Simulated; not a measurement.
## A low-energy model for TaO2 (1T sheet): bands, U and J

Aim: U, U′ and J for the Ta t2g shell of TaO2 (1T sheet).

Main program and level: unnamed code; non-magnetic PBE, then constrained RPA, plane waves, PAW.

Report form: the programs' logs are mostly left out.

## 1. The structure

The cell holds 3 atoms: 1 Ta and 2 O. Cell: a = 3.040 Å, b = 3.040 Å, c = 28.793 Å, α = 90.0°, β = 90.0°, γ = 120.0°. Vacuum lies along c.

The structure was relaxed with PBE. The structure was generated from a model, not taken from a measurement. The runs that relaxed it are not among those shown. The program's search for lower electronic states was switched off, so nothing shows that the state found is the lowest. Spin-orbit coupling is left out unless a step names it. The default PAW set here is soft_2. Its files were made with PBE. The Coulomb interaction is cut off across the vacuum.

## 2. PBE bands and orbital weights

This step: DFT, PBE, plane waves, PAW.

The input, input.yaml:

```yaml
crystal:
  lattice:
    - [2.14945948, -2.14945948, 0.0]
    - [-2.14945948, 0.0, -2.14945948]
    - [16.6235821, 16.6235821, -16.6235821]
  atoms:
    - { symbol: Ta, position: [0.0, 0.0, 0.3211981356] }
    - { symbol: O, position: [0.3333333333, 0.6666666667, 0.3602235692] }
    - { symbol: O, position: [0.6666666667, 0.3333333333, 0.282172702] }
  periodic: [true, true, false]
kpoints:
  mp_grid: { grid: [9, 9, 1] }
  band_path:
    path:
      - [0.0, 0.0, 0.0]
      - [0.5, 0.0, 0.0]
      - [0.33333333, 0.33333333, 0.0]
      - [0.0, 0.0, 0.0]
    npoints: 10
hamiltonian:
  xc: pbe
scf:
  occupations: { method: gaussian, width: 0.08 }
  n_extra_bands: 19
  max_iter: 150
  lower_state_search: "off"
output:
  eigenvalues: true
  forces: true
  stress: true
  fatbands: true
  write_density: true
  write_potential: true
  elf: true
  volumetric_format: npy
```

The run is started by

```sh
dft run input.yaml --threads 8 --pin off --max-ram 14745MiB --backend cpu --events-out ev --progress --plain --runs-dir out
```

Wall time 2.5 s (8 threads of Arm Neoverse V2, shared host); peak memory 0.65 GiB; 18 s of CPU time.

Electronic bands along the path, in eV, zero at the Fermi level:

```csv
point,band 9,band 10,band 11,band 12,band 13,band 14,band 15,band 16
Γ,-7.24,-4.55,-4.06,-4.06,0.14,0.14,1.62,2.74
halfway,-6.72,-6.04,-4.71,-4.03,-0.26,1.44,1.83,3.92
M,-5.94,-5.90,-4.62,-4.51,-0.72,2.47,2.73,5.48
halfway,-5.82,-5.55,-5.48,-4.58,-0.03,2.02,2.16,5.62
K,-6.80,-5.42,-5.42,-4.79,0.94,1.45,1.45,5.69
halfway,-6.75,-5.67,-5.36,-4.03,0.34,0.70,2.38,4.52
Γ,-7.24,-4.55,-4.06,-4.06,0.14,0.14,1.62,2.74
```

Of the projections kept (Ta 5d, O 2p), the largest for each band there; the rest of the weight can lie on other orbitals:

```csv
point,band 9,band 10,band 11,band 12,band 13,band 14,band 15,band 16
Γ,O 2p 0.60,O 2p 0.98,O 2p 0.98,O 2p 0.98,Ta 5d 0.95,Ta 5d 0.95,Ta 5d 0.57,O 2p 0.09
M,O 2p 0.70,O 2p 0.94,O 2p 0.97,O 2p 0.96,Ta 5d 0.67,Ta 5d 0.84,Ta 5d 0.99,Ta 5d 0.63
K,O 2p 0.81,O 2p 0.78,O 2p 0.78,O 2p 0.97,Ta 5d 0.95,Ta 5d 0.69,Ta 5d 0.69,Ta 5d 0.63
Γ,O 2p 0.60,O 2p 0.98,O 2p 0.98,O 2p 0.98,Ta 5d 0.95,Ta 5d 0.95,Ta 5d 0.57,O 2p 0.09
```

Electrostatic potential energy in the ca plane at fractional y = 0.333, with atoms of O within 0.2 Å of it. With pseudopotentials it is smooth inside the atoms' cores, unlike the true potential.

Ten even steps from '0' (-28 eV) to '9' (0 eV), each cell a mean:
```
99999999999999999998545446789999999999999999
99999999999999999993002667889999999999999999
99999999999999999981001677889999999999999999
99999999999999999994003667889999999999999999
99999999999999999998655445789999999999999999
99999999999999999999863113679999999999999999
99999999999999999999862002578999999999999999
99999999999999999999864113679999999999999999
```
Columns run along c (16.0 Å, from fractional 0.02 to 0.58 of the cell; values clipped at the 3rd and 97th percentile), rows up along a (3.0 Å). Atoms in or near the plane, at fractional coordinates: O at (0.28, 0.67).

Valence density in the ca plane at fractional y = 0.333, with atoms of O within 0.2 Å of it. It is the smooth field of the valence electrons, not physical close to the nuclei.

Ten steps, logarithmic in the rise over the least value, from '0' (0.0 e/Å³) to '9' (6.5 e/Å³), each cell a mean:
```
00000000000000000024665433321000000000000000
00000000000000000137997432210000000000000000
00000000000000000148997532110000000000000000
00000000000000000136886432211000000000000000
00000000000000000024554433332100000000000000
00000000000000000001234554443100000000000000
00000000000000000001234665543200000000000000
00000000000000000012334554442100000000000000
```
Columns run along c (16.0 Å, from fractional 0.02 to 0.58 of the cell), rows up along a (3.0 Å). Atoms in or near the plane, at fractional coordinates: O at (0.28, 0.67).

## 3. Constrained RPA: Ta t2g, bands v1 to c2, 6×6×1 mesh, medium accuracy

Constrained RPA screens the interaction with every transition except those inside the target bands, which a later many-body model would treat itself.

This step: constrained RPA on PBE, plane waves, PAW.

input.yaml, the sections that differ from step 2:

```yaml
kpoints:
  mp_grid: { grid: [9, 9, 1] }
output:
  crpa:
    kmesh: [6, 6, 1]
    target_bands: [v1, c2]
    projections: [{ species: Ta, l: d, shell: 5, orbitals: [dxz, dyz, dxy] }]
  local_orbitals:
    kmesh: [12, 12, 1]
    orbitals: [{ species: Ta, l: d, shell: 5, orbitals: [dxz, dyz, dxy] }]
    window: { bands: [v1, c2] }
    seedname: lo
# crystal, hamiltonian, scf: as in step 2
```

It took 23 s on 8 threads; peak memory 2 GiB.

Numbers from this step:

| Item | Value |
| --- | --- |
| U | 4.337 eV |
| U prime (inter-orbital) | 3.714 eV |
| J | 0.3047 eV |
| bare V | 11.08 eV |
| bare J | 0.4171 eV |
| stated bound on U | 0.01460 eV |
| U over bare V | 0.3914 |
| electrons in the window | 1.000 |
| head of the constrained inverse dielectric matrix | 0.7324 |
| least eigenvalue of the projection's overlap | 0.5740 |
| target functions | 3 |
| bands in the sums | 30 |
| r.m.s. miss of the model bands | 2.06e-4 eV |
| width of the target bands | 3.445 eV |
| weight of the projected orbitals in the window | 0.7889 |

On the Ta t2g shell, screening brings the on-site interaction from 11.1 eV down to U = 4.34 eV.

Kanamori averages over each shell's functions. Crpa shells, by row:

```
site  element  shell  orbitals  U (eV)  U' (eV)  J (eV)  bare V (eV)  bare V' (eV)  bare J (eV)  bound on U (eV)
   1       Ta     5D         3   4.337    3.714  0.3047        11.08         10.18       0.4171           0.0146
```

Density-density elements U_iijj, eV. U matrix, by row:

```csv
orbital,Ta1 dxz,Ta1 dyz,Ta1 dxy
Ta1 dxz,4.337,3.714,3.714
Ta1 dyz,3.714,4.337,3.714
Ta1 dxy,3.714,3.714,4.337
```

Exchange elements U_ijji, eV. J matrix, by row:

```csv
orbital,Ta1 dxz,Ta1 dyz,Ta1 dxy
Ta1 dxz,-,0.305,0.305
Ta1 dyz,0.305,-,0.305
Ta1 dxy,0.305,0.305,-
```

Projected local orbitals of the target window. Electronic bands along the path, in eV, zero at the Fermi level; # counts the bands kept:

```csv
point,#1,#2,#3
Γ,0.14,0.14,1.62
halfway,-0.26,1.44,1.83
M,-0.72,2.47,2.73
halfway,-0.03,2.02,2.16
K,0.94,1.45,1.45
halfway,0.34,0.70,2.38
Γ,0.14,0.14,1.62
```

The same for Kohn-Sham, solved directly:

```csv
point,#1,#2,#3
Γ,0.14,0.14,1.62
M,-0.72,2.47,2.73
K,0.94,1.45,1.45
Γ,0.14,0.14,1.62
```

Onsite levels, by row:

```
orbital  level less Fermi level (eV)
Ta1 dxz                          1.2
Ta1 dyz                          1.2
Ta1 dxy                          1.2
```

Largest distinct elements between sites. Hoppings, by row:

```
   from       to     cell  distance (Å)   t (eV)
Ta1 dxz  Ta1 dxz   0 -1 0          3.04  -0.6455
Ta1 dyz  Ta1 dyz    1 0 0          3.04   0.1912
Ta1 dyz  Ta1 dxz    0 1 0          3.04   0.0826
Ta1 dxy  Ta1 dxz    1 1 0          3.04  -0.0695
Ta1 dxy  Ta1 dxy   1 -1 0         5.265  -0.0341
Ta1 dxy  Ta1 dxz    2 2 0          6.08   0.0225
Ta1 dyz  Ta1 dyz    3 3 0         9.119  -0.0199
Ta1 dxy  Ta1 dxy   -2 0 0          6.08   0.0164
Ta1 dxz  Ta1 dxz    2 1 0         5.265   0.0133
Ta1 dxz  Ta1 dxz   1 -2 0         8.043   0.0123
Ta1 dxy  Ta1 dxy    2 2 0          6.08   0.0093
Ta1 dyz  Ta1 dxy  -1 -2 0         5.265   0.0073
```

## 4. Constrained RPA: Ta t2g + anion p, bands v7 to c2, 6×6×1 mesh, medium accuracy

input.yaml, the sections that differ from step 3:

```yaml
output:
  crpa:
    kmesh: [6, 6, 1]
    target_bands: [v7, c2]
    projections:
      - { species: Ta, l: d, shell: 5, orbitals: [dxz, dyz, dxy] }
      - { species: O, l: p, shell: 2 }
  local_orbitals:
    kmesh: [12, 12, 1]
    orbitals:
      - { species: Ta, l: d, shell: 5, orbitals: [dxz, dyz, dxy] }
      - { species: O, l: p, shell: 2 }
    window: { bands: [v7, c2] }
    seedname: lo
# crystal, kpoints, hamiltonian, scf: as in step 3
```

Wall time 85 s (8 threads); peak memory 2.3 GiB.

This step gave:

- U: 6.658 eV
- U prime (inter-orbital): 5.800 eV
- J: 0.4367 eV
- bare V: 12.97 eV
- bare J: 0.5719 eV
- stated bound on U: 0.01908 eV
- U over bare V: 0.5132
- electrons in the window: 13.00
- head of the constrained inverse dielectric matrix: 0.8234
- least eigenvalue of the projection's overlap: 0.6469
- target functions: 9
- bands in the sums: 30
- r.m.s. miss of the model bands: 1.50e-4 eV
- width of the target bands: 11.36 eV
- weight of the projected orbitals in the window: 0.9567

On the Ta t2g shell, screening brings the on-site interaction from 13.0 eV down to U = 6.66 eV.

Kanamori averages over each shell's functions. Crpa shells, by row:

| site | element | shell | orbitals | U (eV) | U' (eV) | J (eV) | bare V (eV) | bare V' (eV) | bare J (eV) | bound on U (eV) |
| --- | --- | --- | --- | --- | --- | --- | --- | --- | --- | --- |
| 1 | Ta | 5D | 3 | 6.658 | 5.8 | 0.4367 | 12.97 | 11.87 | 0.5719 | 0.01908 |
| 2 | O | 2P | 3 | 8.553 | 7.091 | 0.7015 | 18.68 | 16.78 | 0.9213 | 0.03987 |
| 3 | O | 2P | 3 | 8.553 | 7.091 | 0.7015 | 18.68 | 16.78 | 0.9213 | 0.03987 |

Density-density elements U_iijj, eV. U matrix, by row:

```csv
orbital,Ta1 dxz,Ta1 dyz,Ta1 dxy,O2 pz,O2 px,O2 py,O3 pz,O3 px,O3 py
Ta1 dxz,6.658,5.8,5.8,4.173,3.704,3.641,3.375,3.375,3.749
Ta1 dyz,5.8,6.658,5.8,4.173,3.641,3.704,3.704,3.641,4.173
Ta1 dxy,5.8,5.8,6.658,3.749,3.375,3.375,3.641,3.704,4.173
O2 pz,4.173,4.173,3.749,8.553,7.091,7.091,3.131,3.001,3.187
O2 px,3.704,3.641,3.375,7.091,8.553,7.091,3.001,2.876,3.001
O2 py,3.641,3.704,3.375,7.091,7.091,8.553,3.187,3.001,3.131
O3 pz,3.375,3.704,3.641,3.131,3.001,3.187,8.553,7.091,7.091
O3 px,3.375,3.641,3.704,3.001,2.876,3.001,7.091,8.553,7.091
O3 py,3.749,4.173,4.173,3.187,3.001,3.131,7.091,7.091,8.553
```

Exchange elements U_ijji, eV. J matrix, by row:

```
orbital  Ta1 dxz  Ta1 dyz  Ta1 dxy  O2 pz  O2 px  O2 py  O3 pz  O3 px  O3 py
Ta1 dxz        -    0.437    0.437  0.114  0.053  0.011  0.006  0.006  0.027
Ta1 dyz    0.437        -    0.437  0.114  0.011  0.053  0.053  0.011  0.114
Ta1 dxy    0.437    0.437        -  0.027  0.006  0.006  0.011  0.053  0.114
  O2 pz    0.114    0.114    0.027      -  0.701  0.701  0.003  0.001  0.006
  O2 px    0.053    0.011    0.006  0.701      -  0.701  0.001  0.001  0.001
  O2 py    0.011    0.053    0.006  0.701  0.701      -  0.006  0.001  0.003
  O3 pz    0.006    0.053    0.011  0.003  0.001  0.006      -  0.701  0.701
  O3 px    0.006    0.011    0.053  0.001  0.001  0.001  0.701      -  0.701
  O3 py    0.027    0.114    0.114  0.006  0.001  0.003  0.701  0.701      -
```

Projected local orbitals of the target window. Electronic bands along the path, in eV, zero at the Fermi level; # counts the bands kept:

| point | #3 | #4 | #5 | #6 | #7 | #8 | #9 |
| --- | --- | --- | --- | --- | --- | --- | --- |
| Γ | -7.24 | -4.55 | -4.06 | -4.06 | 0.14 | 0.14 | 1.62 |
| halfway | -6.72 | -6.04 | -4.71 | -4.03 | -0.26 | 1.44 | 1.83 |
| M | -5.94 | -5.90 | -4.62 | -4.51 | -0.72 | 2.47 | 2.73 |
| halfway | -5.82 | -5.55 | -5.48 | -4.58 | -0.03 | 2.02 | 2.16 |
| K | -6.80 | -5.42 | -5.42 | -4.79 | 0.94 | 1.45 | 1.45 |
| halfway | -6.75 | -5.67 | -5.36 | -4.03 | 0.34 | 0.70 | 2.38 |
| Γ | -7.24 | -4.55 | -4.06 | -4.06 | 0.14 | 0.14 | 1.62 |

The same for Kohn-Sham, solved directly:

```
point     #3     #4     #5     #6     #7    #8    #9
    Γ  -7.24  -4.55  -4.06  -4.06   0.14  0.14  1.62
    M  -5.94  -5.90  -4.62  -4.51  -0.72  2.47  2.73
    K  -6.80  -5.42  -5.42  -4.79   0.94  1.45  1.45
    Γ  -7.24  -4.55  -4.06  -4.06   0.14  0.14  1.62
```

Onsite levels, by row:

```
orbital  level less Fermi level (eV)
Ta1 dxz                      -0.4564
Ta1 dyz                      -0.4564
Ta1 dxy                      -0.4564
  O2 pz                       -5.205
  O2 px                       -5.205
  O2 py                       -5.205
  O3 pz                       -5.205
  O3 px                       -5.205
  O3 py                       -5.205
```

Largest distinct elements between sites. Hoppings, by row:

```csv
from,to,cell,distance (Å),t (eV)
Ta1 dxy,O3 px,0 0 0,2.084,1.507
Ta1 dxz,Ta1 dxz,0 -1 0,3.04,-0.9323
O2 pz,O3 pz,-1 -1 0,4.168,0.8324
Ta1 dxy,Ta1 dyz,0 1 0,3.04,0.3599
Ta1 dxy,Ta1 dxy,0 -1 0,3.04,0.3074
Ta1 dxz,O2 px,0 -1 0,2.084,0.2419
O2 px,O3 px,1 1 0,4.168,-0.1832
O3 py,O2 py,0 -1 0,2.851,0.1342
Ta1 dxy,O2 px,-2 -1 0,4.777,0.1318
O2 px,O3 pz,-1 0 0,2.851,0.1233
O3 py,O2 pz,-1 -1 0,4.168,0.1133
Ta1 dxz,Ta1 dxz,0 2 0,6.08,0.0853
```

## 5. The windows together

Times are wall times on 8 threads of Arm Neoverse V2, shared host, good to a factor of about two.

| target | bands | functions | width (eV) | bare V (eV) | U (eV) | U′ (eV) | J (eV) | U/V | time |
| --- | --- | --- | --- | --- | --- | --- | --- | --- | --- |
| Ta t2g | v1–c2 | 3 | 3.45 | 11.08 | 4.34 | 3.71 | 0.30 | 0.39 | 23 s |
| Ta t2g + anion p | v7–c2 | 9 | 11.36 | 12.97 | 6.66 | 5.80 | 0.44 | 0.51 | 85 s |

## 6. What came out

```json
{
 "Ta t2g": "U 4.34 eV, U′ 3.71 eV, J 0.30 eV, bare V 11.1 eV",
 "Ta t2g + anion p": "U 6.66 eV, U′ 5.80 eV, J 0.44 eV, bare V 13.0 eV",
 "method": "constrained RPA on non-magnetic PBE, 6×6×1 mesh, static; search for lower states off"
}
```

**Reading.** For Ta t2g, screening cuts the on-site interaction from 11.08 eV to 4.34 eV (39 %), while J goes only from 0.42 eV to 0.30 eV: the monopole is screened far more than the multipoles. U − 2J differs from U′ by +0.01 eV, so the Kanamori relation holds well. U is 1.3 times the width of the target bands. With the window Ta t2g + anion p U becomes 6.66 eV and the bare V 12.97 eV, so U/V goes from 0.39 to 0.51. The parent state is non-magnetic and the interaction static (zero frequency); U depends on the window and the orbitals, so it belongs to this model alone. The bands cross the Fermi level under this constraint, which need not be the crystal's state: magnetic order, correlation or a lattice distortion may open a gap. Spin-orbit coupling, which is strong for atoms this heavy, is left out. A window that holds the anion p bands defines a model with explicit ligands; its U belongs to that model and is not the U of DFT+U.

[Paths, hosts, dates, memory and timing lines, banners, echoed tables and standing remarks are left out of the program output.]

[Logs are printed without paths, hosts, clocks, repeated set-up lines and the standing remarks that a program may print on its own settings, such as how far it seeks lower states.]

[Runs of the session that timed out or met a known fault of the program may be left out.]

[Hosts, paths, dates, database ids (printed as entryN), source tags and the programs' standing remarks are cut or masked in the printed files.]
